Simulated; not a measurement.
Records of electronic-structure calculations.

## The perfect Pt wire along [110], 8 atoms a period

The cell holds 8 atoms: 8 Pt. Cell: a = 10.770 Å, b = 12.414 Å, c = 2.633 Å, α = 90.0°, β = 90.0°, γ = 90.0°. Vacuum lies along a and b. The structure's axis is c.

```
method                                                      : DFT PBE, plane waves, PAW; relaxation of a wire's period; PAW set soft_1 (and 1 further level or step)
program                                                     : unnamed code
settings of one run                                         : cutoff 420 eV, 1×1×29 k-mesh, Fermi-Dirac occupations, smearing width 0.05 eV, PAW set soft 1
cost                                                        : 2 runs, 1.8 min in all on 4 threads of Arm Neoverse V2, shared host (the runs of this entry)
notes                                                       : Values taken over the cell’s volume include its vacuum. Spin-orbit coupling is left out. Spin-orbit coupling is left out, which matters for the bands of heavy atoms.
cell length, PBE                                            : 2.633 Å
ballistic conductance by band crossings, a lower bound, PBE : 10 G₀
```

Under PBE the cell's length is 2.63 Å, and the bands cross the Fermi level 10 times between Γ and Z, which gives a perfect wire at least 10 G₀ (opposite crossings within one step of the path cancel in such a count). No spin was allowed, though thin wires with open d shells can turn magnetic.

## The perfect W wire along [100], 12 atoms a period

The cell holds 12 atoms: 12 W. Its edges and angles: a = 13.140 Å, b = 13.140 Å, c = 3.067 Å, α = 90.0°, β = 90.0°, γ = 90.0°. Vacuum lies along a and b. The structure's axis is c.

```xyz
12
Lattice="13.1400 0.0000 0.0000 0.0000 13.1400 0.0000 0.0000 0.0000 3.0674" Properties=species:S:1:pos:R:3
W     4.8850    3.5173    0.0000
W     4.9492    6.5700    0.0000
W     4.8850    9.6227    0.0000
W     8.2550    3.5173    0.0000
W     8.1908    6.5700    0.0000
W     8.2550    9.6227    0.0000
W     3.5173    4.8850    1.5337
W     3.5173    8.2550    1.5337
W     6.5700    4.9492    1.5337
W     6.5700    8.1908    1.5337
W     9.6227    4.8850    1.5337
W     9.6227    8.2550    1.5337
```

```
method                                                      : DFT PBE, plane waves, PAW; relaxation of a wire's period; PAW set soft_1 (and 1 further level or step)
program                                                     : unnamed code
settings of one run                                         : cutoff 420 eV, 1×1×26 k-mesh, Fermi-Dirac occupations, smearing width 0.05 eV, PAW set soft 1
cost                                                        : 2 runs, 3.2 min in all on 4 threads of Arm Neoverse V2, shared host (the runs of this entry)
notes                                                       : Values taken over the cell’s volume include its vacuum. Spin-orbit coupling is left out. Spin-orbit coupling is left out, which matters for the bands of heavy atoms.
cell length, PBE                                            : 3.067 Å
ballistic conductance by band crossings, a lower bound, PBE : 11 G₀
```

Under PBE the cell's length is 3.07 Å, and the bands cross the Fermi level 11 times between Γ and Z, which gives a perfect wire at least 11 G₀ (opposite crossings within one step of the path cancel in such a count). No spin was allowed, though thin wires with open d shells can turn magnetic.

[Logs are printed without paths, hosts, clocks, repeated set-up lines and the standing remarks that a program may print on its own settings, such as how far it seeks lower states.]

[Hosts, paths, dates, database ids (printed as entryN), source tags and the programs' standing remarks are cut or masked in the printed files.]
